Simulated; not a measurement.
# ScI3 monolayer in a perpendicular field

Aim: how the ScI3 monolayer screens a field along its normal, and what the field does to its bands. A positive field points along +c.

Calculated with an electronic-structure code; plane-wave DFT, PBE-D3(BJ), built-in PAW, in the first sound run; inputs show where later runs differ.

### Step 1. The structure

The cell holds 8 atoms: 6 I and 2 Sc. Cell: a = 7.628 Å, b = 7.628 Å, c = 37.978 Å, α = 90.0°, β = 90.0°, γ = 120.0°. Vacuum lies along c.

### Step 2. Relaxation

The starting cell is a guess, so the in-plane lattice and the atoms are relaxed first, with the slab cut off from its images along the normal.

input.yaml

```yaml
crystal:
  lattice:
    - [7.6275, 0.0, 0.0]
    - [-3.81375, 6.6056087674, 0.0]
    - [0.0, 0.0, 37.9781399995]
  atoms:
    - { symbol: I, position: [0.64, 0.0, 0.4542086579] }
    - { symbol: I, position: [0.0, 0.64, 0.4542086579] }
    - { symbol: I, position: [0.36, 0.36, 0.4542086579] }
    - { symbol: Sc, position: [0.3333333333, 0.6666666667, 0.5] }
    - { symbol: Sc, position: [0.6666666667, 0.3333333333, 0.5] }
    - { symbol: I, position: [0.36, 0.0, 0.5457913421] }
    - { symbol: I, position: [0.0, 0.36, 0.5457913421] }
    - { symbol: I, position: [0.64, 0.64, 0.5457913421] }
  periodic: [true, true, false]
kpoints:
  mp_grid: { grid: [6, 6, 1] }
hamiltonian:
  xc: pbe
  dispersion: d3bj
scf:
  occupations: { method: fermi_dirac, width: 0.05 }
  convergence: { dr2_threshold: 1.0e-09 }
relax:
  f_tol: 0.004
  max_steps: 90
  cell: {}
output:
  write_potential: true
  write_density: true
  volumetric_format: npy
```

Command:

```bash
> dft run input.yaml --threads 8 --pin off --max-ram 12288MiB --backend cpu --events-out ev --progress --plain --runs-dir out
```

Numbers of over 12 decimals in the logs are rounded to 6 here.

Output:

```text
Warning: relax.cell: scf.convergence.dr2_threshold = 1e-9 eV is looser than the 4.40382508081e-10 eV advised for a relaxation that steers and ends on the stress (1e-10 eV for each atom of the cell: 8, times the square of relax.cell.stress_2d_tol = 0.05 N/m over 13.5 Å (the atoms' height at the walk's start and 5 Å past either face), 3.710e-2 GPa, over a crystal's default 0.05). What an SCF threshold leaves in a stress goes as its square root, and in the free energy as the threshold itself, and one threshold admits the most on a small cell: [figures from the program's tests cut] Set scf.convergence.dr2_threshold to 4.40382508081e-10 eV or tighter. [rest of the remark cut]
Engine: dft, aarch64-unknown-linux-gnu
Pseudopotentials: kind: paw
Pseudopotential: I, paw, valence charge 17, recommended cutoff 420 eV (normal), I.paw
Pseudopotential: Sc, paw, valence charge 11, recommended cutoff 420 eV (normal), Sc.paw
Functional definition: PBE
  parameter kappa = 0.804
  parameter beta = 0.066725
  exchange = pbe_x(kappa = kappa, mu = beta*pi^2/3)
  correlation = pbe_c(beta = beta)
Crystal: 8 atoms, lattice volume = 1913.501 Å³
Basis set: ecut = 420 eV, 37369 PW (Γ), exchange–correlation on 108×108×512 points (8 copies of the dense FFT grid, shifted against one another)
Bands: 75, of which v1, the nominal top of the filled ones, is band 62 counted from 1 (61 counted from 0)
Symmetry: 12 space group operations
Space group: P-31m (ITA 162), of the structure as read, at distance tolerance 1.2e-4 Å
k-points: 7 of 36
Non-local potential: I, projectors of the file, l = 0: 2, l = 1: 2, l = 2: 2, l = 3: 2
Non-local potential: Sc, projectors of the file, l = 0: 3, l = 1: 2, l = 2: 3, l = 3: 1
PAW form: soft (Blöchl's): semilocal exchange-correlation on the pseudo side does not see the compensation charge
PAW one-centre angular grid: I, 590 points (default); XC on 64 Gauss nodes
PAW one-centre angular grid: Sc, 590 points (default); XC on 64 Gauss nodes
Initial density: superposition of atomic densities (neutral atoms: chi_scale 0, normalization atom), corrected by the library's trained network
Initial wavefunctions: pseudopotential atomic-orbital guess
Functional: x = pbe(κ = 0.804, μ = 0.219515), c = pbe(β = 0.066725)
SCF iter   1: F=—  HF=-49360.503588 eV  |F-HF|=—  |Δ(HF+E_count)|=         —  Δρ=5.82e-4  dr2=1.44e-2  ethr=1.77e-3  ⟨swp⟩=14.0  Hψ=2761  notcnv=0
preconditioner: auto → Resta (q_TF=auto, 1.729 Å⁻¹)  ε∞=1.7  [insulator: Δε(μ)=2.123 eV  Ē_g=7.111 eV  σ=0.050 eV  W_gap=1.00  n_scr=164 (ndim 8)  ℏωp=5.9 eV  f_vac=0.803  D(μ)=0.00/eV (n_scr^D=0)  ε∞_Penn≈1.7  vacuum switching on, ρ_ref=3.7e-3 e/Å³]
SCF iter   2: F=—  HF=-49360.497079 eV  |F-HF|=—  |Δ(HF+E_count)|=   6.51e-3  Δρ=4.92e-4  dr2=1.23e-2  ethr=1.16e-5  ⟨swp⟩=4.0  Hψ=1379  notcnv=0  defer=21
SCF iter   3: F=—  HF=-49360.495505 eV  |F-HF|=—  |Δ(HF+E_count)|=   1.57e-3  Δρ=1.69e-4  dr2=5.65e-4  ethr=9.95e-6  ⟨swp⟩=2.0  Hψ=700  notcnv=0  defer=21
SCF iter   4: F=—  HF=-49360.496835 eV  |F-HF|=—  |Δ(HF+E_count)|=   1.33e-3  Δρ=5.30e-5  dr2=5.59e-5  ethr=4.56e-7  ⟨swp⟩=3.1  Hψ=831  notcnv=0  defer=21
SCF iter   5: F=—  HF=-49360.497003 eV  |F-HF|=—  |Δ(HF+E_count)|=   1.68e-4  Δρ=1.33e-5  dr2=5.08e-6  ethr=4.51e-8  ⟨swp⟩=2.0  Hψ=708  notcnv=0  defer=21
SCF iter   6: F=—  HF=-49360.497054 eV  |F-HF|=—  |Δ(HF+E_count)|=   5.05e-5  Δρ=2.62e-6  dr2=1.67e-7  ethr=4.10e-9  ⟨swp⟩=4.0  Hψ=1227  notcnv=0  defer=21
SCF iter   7: F=—  HF=-49360.497054 eV  |F-HF|=—  |Δ(HF+E_count)|=   5.31e-7  Δρ=9.58e-7  dr2=3.64e-8  ethr=1.34e-10  ⟨swp⟩=3.1  Hψ=1061  notcnv=0  defer=21
SCF iter   8: F=—  HF=-49360.497055 eV  |F-HF|=—  |Δ(HF+E_count)|=   1.59e-7  Δρ=3.11e-7  dr2=2.42e-9  ethr=2.93e-11  ⟨swp⟩=3.3  Hψ=1095  notcnv=0  defer=21
SCF iter   9: F=-49360.497055 eV  HF=-49360.497055 eV  |F-HF|=1.78e-9  |Δ(HF+E_count)|=   2.70e-8  Δρ=8.92e-8  dr2=4.63e-10  ethr=1.00e-12  ⟨swp⟩=10.1  Hψ=3042  notcnv=0
SCF 1 converged in 9 iterations: F = -49360.497055 eV  dr2 = 4.63e-10
  greatest PAW one-centre occupation: 0.999 electrons in one spin orbital (limit 2), on the I atom at site 7 (counted from 0), in its partial waves of l = 2
relax step   1: F+E_penalty+E_count = -49360.49705454 eV  Δ(F+E_penalty+E_count) = +0.000e0 eV  max|allowed force component| = 5.544e-1 eV/Å  Δτ_max = 0.0000 Å  P = -2.345 N/m  Ω = 1913.501 Å³  fix = [c, alpha, beta]  reactions: c -0.000 N/m  (9 SCF iters, accepted)
Crystal: 8 atoms, lattice volume = 1849.779 Å³
Basis set: ecut = 420 eV, 36283 PW (Γ), exchange–correlation on 108×108×512 points (8 copies of the dense FFT grid, shifted against one another)
Initial density: handed on by an earlier stage of this run
Initial wavefunctions: those handed on with the density
iter 1 solved again at ethr=5.74e-4 eV; its pass at ethr=3.10e-3 eV (dr2=7.12e-1 eV) is discarded
SCF iter   1: F=—  HF=-49360.948995 eV  |F-HF|=—  |Δ(HF+E_count)|=         —  Δρ=3.66e-3  dr2=7.24e-1  ethr=5.74e-4  ⟨swp⟩=2.6  Hψ=3276  notcnv=0
preconditioner: auto → Resta (q_TF=auto, 1.739 Å⁻¹)  ε∞=1.7  [insulator: Δε(μ)=2.061 eV  Ē_g=7.400 eV  σ=0.050 eV  W_gap=1.00  n_scr=152 (ndim 8)  ℏωp=6.0 eV  f_vac=0.809  D(μ)=0.00/eV (n_scr^D=0)  ε∞_Penn≈1.7  vacuum switching on, ρ_ref=4.0e-3 e/Å³]
SCF iter   2: F=—  HF=-49360.960045 eV  |F-HF|=—  |Δ(HF+E_count)|=   1.10e-2  Δρ=3.60e-3  dr2=6.51e-1  ethr=5.74e-4  ⟨swp⟩=5.4  Hψ=1253  notcnv=0  defer=3
SCF iter   3: F=—  HF=-49360.831937 eV  |F-HF|=—  |Δ(HF+E_count)|=   1.28e-1  Δρ=8.35e-4  dr2=8.24e-3  ethr=5.25e-4  ⟨swp⟩=4.1  Hψ=800  notcnv=0  defer=31
SCF iter   4: F=—  HF=-49360.833833 eV  |F-HF|=—  |Δ(HF+E_count)|=   1.90e-3  Δρ=4.51e-4  dr2=1.07e-2  ethr=6.65e-6  ⟨swp⟩=3.0  Hψ=1151  notcnv=0  defer=33
SCF iter   5: F=—  HF=-49360.832136 eV  |F-HF|=—  |Δ(HF+E_count)|=   1.70e-3  Δρ=9.87e-5  dr2=4.57e-4  ethr=6.65e-6  ⟨swp⟩=2.6  Hψ=795  notcnv=0  defer=33
SCF iter   6: F=—  HF=-49360.832061 eV  |F-HF|=—  |Δ(HF+E_count)|=   7.48e-5  Δρ=2.74e-5  dr2=2.33e-5  ethr=3.69e-7  ⟨swp⟩=3.1  Hψ=815  notcnv=0  defer=33
SCF iter   7: F=—  HF=-49360.832058 eV  |F-HF|=—  |Δ(HF+E_count)|=   2.99e-6  Δρ=7.70e-6  dr2=2.51e-6  ethr=1.88e-8  ⟨swp⟩=3.1  Hψ=763  notcnv=0  defer=33
SCF iter   8: F=—  HF=-49360.832123 eV  |F-HF|=—  |Δ(HF+E_count)|=   6.46e-5  Δρ=9.78e-7  dr2=2.95e-8  ethr=2.02e-9  ⟨swp⟩=2.0  Hψ=689  notcnv=0  defer=33
SCF iter   9: F=—  HF=-49360.832123 eV  |F-HF|=—  |Δ(HF+E_count)|=   1.59e-8  Δρ=2.34e-7  dr2=1.31e-9  ethr=2.38e-11  ⟨swp⟩=3.0  Hψ=1037  notcnv=0  defer=33
[...]
SCF iter   7: F=—  HF=-49360.947829 eV  |F-HF|=—  |Δ(HF+E_count)|=   4.28e-5  Δρ=1.34e-6  dr2=2.38e-8  ethr=4.25e-10  ⟨swp⟩=3.4  Hψ=1052  notcnv=0
SCF iter   8: F=—  HF=-49360.947829 eV  |F-HF|=—  |Δ(HF+E_count)|=   5.45e-8  Δρ=3.19e-7  dr2=1.63e-9  ethr=1.92e-11  ⟨swp⟩=3.4  Hψ=1079  notcnv=0
SCF iter   9: F=-49360.947829 eV  HF=-49360.947829 eV  |F-HF|=5.97e-10  |Δ(HF+E_count)|=   7.45e-9  Δρ=5.52e-8  dr2=1.38e-10  ethr=1.00e-12  ⟨swp⟩=10.1  Hψ=3084  notcnv=0
SCF 3 converged in 9 iterations: F = -49360.947829 eV  dr2 = 1.38e-10
  greatest PAW one-centre occupation: 0.999 electrons in one spin orbital (limit 2), on the I atom at site 6 (counted from 0), in its partial waves of l = 2
relax step   3: F+E_penalty+E_count = -49360.94782859 eV  Δ(F+E_penalty+E_count) = -1.157e-1 eV  max|allowed force component| = 5.324e-2 eV/Å  Δτ_max = 0.0577 Å  P = -0.555 N/m  Ω = 1787.406 Å³  energy of the carried Pulay correction = +2.109e-3 eV  fix = [c, alpha, beta]  reactions: c -0.000 N/m  (9 SCF iters, accepted)
[...]
relax step   4: F+E_penalty+E_count = -49361.01940793 eV  Δ(F+E_penalty+E_count) = -7.158e-2 eV  max|allowed force component| = 2.871e-2 eV/Å  Δτ_max = 0.0932 Å  P = +0.136 N/m  Ω = 1670.582 Å³  energy of the carried Pulay correction = +4.196e-3 eV  fix = [c, alpha, beta]  reactions: c +0.000 N/m  (9 SCF iters, accepted)
[...]
relax step   5: F+E_penalty+E_count = -49361.02076148 eV  Δ(F+E_penalty+E_count) = -1.354e-3 eV  max|allowed force component| = 1.270e-2 eV/Å  Δτ_max = 0.0177 Å  P = -0.036 N/m  Ω = 1679.635 Å³  energy of the carried Pulay correction = +4.030e-3 eV  fix = [c, alpha, beta]  reactions: c -0.000 N/m  (7 SCF iters, accepted)
[...]
relax step   6: F+E_penalty+E_count = -49361.02096291 eV  Δ(F+E_penalty+E_count) = -2.014e-4 eV  max|allowed force component| = 2.111e-4 eV/Å  Δτ_max = 0.0060 Å  P = -0.004 N/m  Ω = 1679.463 Å³  energy of the carried Pulay correction = +4.033e-3 eV  fix = [c, alpha, beta]  reactions: c -0.000 N/m  (7 SCF iters, accepted)
Basis set: ecut = 420 eV, 32737 PW (Γ), exchange–correlation on 96×96×512 points (8 copies of the dense FFT grid, shifted against one another)
Initial wavefunctions: pseudopotential atomic-orbital guess (no wavefunctions were taken with the density)
iter 1 solved again at ethr=3.77e-7 eV; its pass at ethr=3.10e-3 eV (dr2=4.68e-4 eV) is discarded
SCF iter   1: F=—  HF=-49361.016874 eV  |F-HF|=—  |Δ(HF+E_count)|=         —  Δρ=4.54e-5  dr2=4.77e-6  ethr=3.77e-7  ⟨swp⟩=6.6  Hψ=4839  notcnv=0
preconditioner: auto → Resta (q_TF=auto, 1.767 Å⁻¹)  ε∞=1.7  [insulator: Δε(μ)=2.043 eV  Ē_g=7.685 eV  σ=0.050 eV  W_gap=1.00  n_scr=140 (ndim 8)  ℏωp=6.3 eV  f_vac=0.803  D(μ)=0.00/eV (n_scr^D=0)  ε∞_Penn≈1.7  vacuum switching on, ρ_ref=4.3e-3 e/Å³]
SCF iter   2: F=—  HF=-49361.017168 eV  |F-HF|=—  |Δ(HF+E_count)|=   2.94e-4  Δρ=2.21e-5  dr2=1.18e-6  ethr=3.85e-9  ⟨swp⟩=2.4  Hψ=1016  notcnv=0
SCF iter   3: F=—  HF=-49361.017170 eV  |F-HF|=—  |Δ(HF+E_count)|=   2.18e-6  Δρ=5.37e-6  dr2=1.03e-6  ethr=9.51e-10  ⟨swp⟩=3.9  Hψ=1220  notcnv=0
SCF iter   4: F=—  HF=-49361.017170 eV  |F-HF|=—  |Δ(HF+E_count)|=   1.27e-7  Δρ=2.44e-6  dr2=9.13e-8  ethr=8.33e-10  ⟨swp⟩=2.0  Hψ=662  notcnv=0
SCF iter   5: F=—  HF=-49361.017170 eV  |F-HF|=—  |Δ(HF+E_count)|=   1.28e-8  Δρ=6.12e-7  dr2=3.17e-9  ethr=7.37e-11  ⟨swp⟩=2.7  Hψ=720  notcnv=0
SCF iter   6: F=-49361.017170 eV  HF=-49361.017170 eV  |F-HF|=7.79e-10  |Δ(HF+E_count)|=   2.76e-9  Δρ=8.37e-8  dr2=2.61e-10  ethr=1.00e-12  ⟨swp⟩=17.9  Hψ=4012  notcnv=0
SCF 7 converged in 6 iterations: F = -49361.017170 eV  dr2 = 2.61e-10
relax step   7: F+E_penalty+E_count = -49361.01716996 eV  Δ(F+E_penalty+E_count) = +3.793e-3 eV  max|allowed force component| = 1.408e-4 eV/Å  Δτ_max = 0.0000 Å  P = -0.007 N/m  Ω = 1679.463 Å³  fix = [c, alpha, beta]  reactions: c -0.000 N/m  stress off target by 7.40e-3 N/m on what of the cell is left free  SCF on the basis re-selected at this cell (its energy is not comparable with the rows above)  (6 SCF iters)
basis re-selected at this cell: Δ(F+E_penalty+E_count) = +3.793e-3 eV, ΔP = -0.004 N/m vs the last step (what re-selecting the basis moved, of the pressure what is left beyond the Pulay correction that the steps carried, after the strain that the cell walked since its last selection, with what the two solves' SCF thresholds leave and, on support functions, any second-order correction that the steps lacked; it is no measure of the basis error at this ecutwfc). The dense FFT grid was sized anew with the basis: this SCF ran on 48×48×256 points, the steps before it on 54×54×256, so part of this shift can come from that change (see relax.cell in the input reference). [rest of the remark cut]
SCF converged after 6 iterations
Free energy (F): -49361.017170 eV
Harris-Foulkes:  -49361.017170 eV  (|F-HF|=7.79e-10)
Internal energy: -49361.017170 eV  (E = F + TS)
E sigma→0 (E₀):  -49361.017170 eV
Fermi energy:    -5.143208 eV
--- Per-component energies (eV) ---
  E_band       = -4117.452976
  E_kinetic    = 1653.025764
  E_local      = -254736.018969  (includes V_loc(G=0)·N_el)
  E_nonlocal   = -382.288209
  E_hartree    = 126554.431961
  E_xc         = -977.188432
  E_vxc        = -1029.915056  (∫ρ·V_xc dr)
  E_paw        = -30808.123882  (= ΣΔE_a)
  E_vpaw       = -2731.123633  (= ΣTr[D̂ρ^β])
  E_aug_tail   = -0.000060  (compensation charges beyond the density's cutoff)
  E_ewald      = 109336.995990
  E_disp       = -1.851332  (pairwise vdW)
  E_smearing   = -0.000000  (= −TS)
  E_closure    = 0.000000  (closes the sum)
  Σ components = -49361.017170   (vs F -49361.017170, Δ=0.00e0)
--- Forces (eV/Å), atoms counted from 1 ---
  atom   1  I     -0.00014078    -0.00000000     0.00014044
  atom   2  I      0.00007039    -0.00012192     0.00014044
  atom   3  I      0.00007039     0.00012192     0.00014044
  atom   4  Sc     0.00000000    -0.00000000    -0.00000000
  atom   5  Sc    -0.00000000     0.00000000     0.00000000
  atom   6  I      0.00014078    -0.00000000    -0.00014044
  atom   7  I     -0.00007039     0.00012192    -0.00014044
  atom   8  I     -0.00007039    -0.00012192    -0.00014044
  max |Σ_I F_I| component: 8.27e-19 eV/Å
--- 2D stress c σ (N/m, compression-positive) ---
       -0.007398      -0.000000       0.000000
       -0.000000      -0.007398      -0.000000
        0.000000      -0.000000      -0.000000
  P = ½ c Tr σ = -0.0074 N/m
--- Band table (eV; the first three rows and the last of 7) ---
  k-point 0: bands = [... 58 lower, -6.5571, -6.5571, -6.1265, -6.1265, -3.8070, -3.8070, -3.7766, -3.7314, ... 9 higher]
  k-point 1: bands = [... 58 lower, -6.6188, -6.5801, -6.4819, -6.2180, -3.8841, -3.7961, -3.7655, -3.5939, ... 9 higher]
  k-point 2: bands = [... 58 lower, -6.9377, -6.6695, -6.5950, -6.3511, -3.9790, -3.9453, -3.7029, -3.5560, ... 9 higher]
  k-point 6: bands = [... 58 lower, -6.8002, -6.8002, -6.5289, -6.5289, -4.0404, -4.0404, -3.8916, -3.5639, ... 9 higher]
  ° read free of the cell's end (the report's vacuum.weakly_bound_levels)
--- Relaxed structure (6 steps of the walk, 6 accepted, 1 SCFs on fresh bases) ---
  F+E_penalty+E_count = -49361.01716996 eV   max|allowed force component| = 1.408e-4 eV/Å   (the final SCF, on the basis selected at the relaxed cell)
  cell:  # Å, volume = 1679.4631 Å³
    - [7.145836, 0.0, 0]
    - [-3.572918, 6.188476, 0]
    - [0, 0, 37.9781399995]
  atoms:
    - { symbol: I, position: [0.654900, 2.6261371768526566e-19, 0.455832] }
    - { symbol: I, position: [-5.551115123125783e-17, 0.654900, 0.455832] }
    - { symbol: I, position: [0.345100, 0.345100, 0.455832] }
    - { symbol: Sc, position: [0.333333, 0.666667, 0.500000] }
    - { symbol: Sc, position: [0.666667, 0.333333, 0.500000] }
    - { symbol: I, position: [0.345100, 2.626137176852648e-19, 0.544168] }
    - { symbol: I, position: [2.7755575615628914e-17, 0.345100, 0.544168] }
    - { symbol: I, position: [0.654900, 0.654900, 0.544168] }
```

The job ended after 42 s (8 threads of Arm Neoverse V2, shared host; peak memory 4.6 GiB; 5.4 min of CPU time).

Relaxation path:

```
step  energy less that of the first step (eV)  largest force component (eV/Å)  volume (Å³)
   1                                   0.0000                          0.5544      1913.50
   2                                  -0.3351                          0.2172      1849.78
   3                                  -0.4508                          0.0532      1787.41
   4                                  -0.5224                          0.0287      1670.58
   5                                  -0.5237                          0.0127      1679.63
   6                                  -0.5239                          0.0002      1679.46
  7*                                  -0.5201                          0.0001      1679.46
```

Relaxation steps marked * repeat the geometry before them on a plane-wave basis chosen anew for their cell, so energy and pressure can jump there.

The run keeps the 12 symmetry operations that it works with, so distortions that break them were not tested.

| cell as run | before | after | change |
| --- | --- | --- | --- |
| a (Å) | 7.628 | 7.146 | -6.3 % |
| b (Å) | 7.628 | 7.146 | -6.3 % |

The atoms that moved most (Å, along periodic axes as changes of fractional coordinates times the final cell, across vacuum about the mean position):

```csv
atom,dx,dy,dz,length
I8,0.053,0.092,-0.062,0.123
I6,-0.106,0.000,-0.062,0.123
I1,0.106,0.000,0.062,0.123
I7,0.053,-0.092,-0.062,0.123
I2,-0.053,0.092,0.062,0.123
I3,-0.053,-0.092,0.062,0.123
```

Numbers from this step:

```yaml
gap_on_the_k_mesh: 2.043 eV
```

The lattice constant a goes from 7.628 to 7.146 Å.

[end of part 1 of 4]

[Logs are printed without paths, hosts, clocks, repeated set-up lines and the standing remarks that a program may print on its own settings, such as how far it seeks lower states.]

[Hosts, paths, dates, database ids (printed as entryN), source tags and the programs' standing remarks are cut or masked in the printed files.]

[Maps of the electrostatic potential energy from the program leave out the sawtooth potential of an applied field or a dipole correction, so their vacuum need not be flat; planar profiles and work functions include it.]
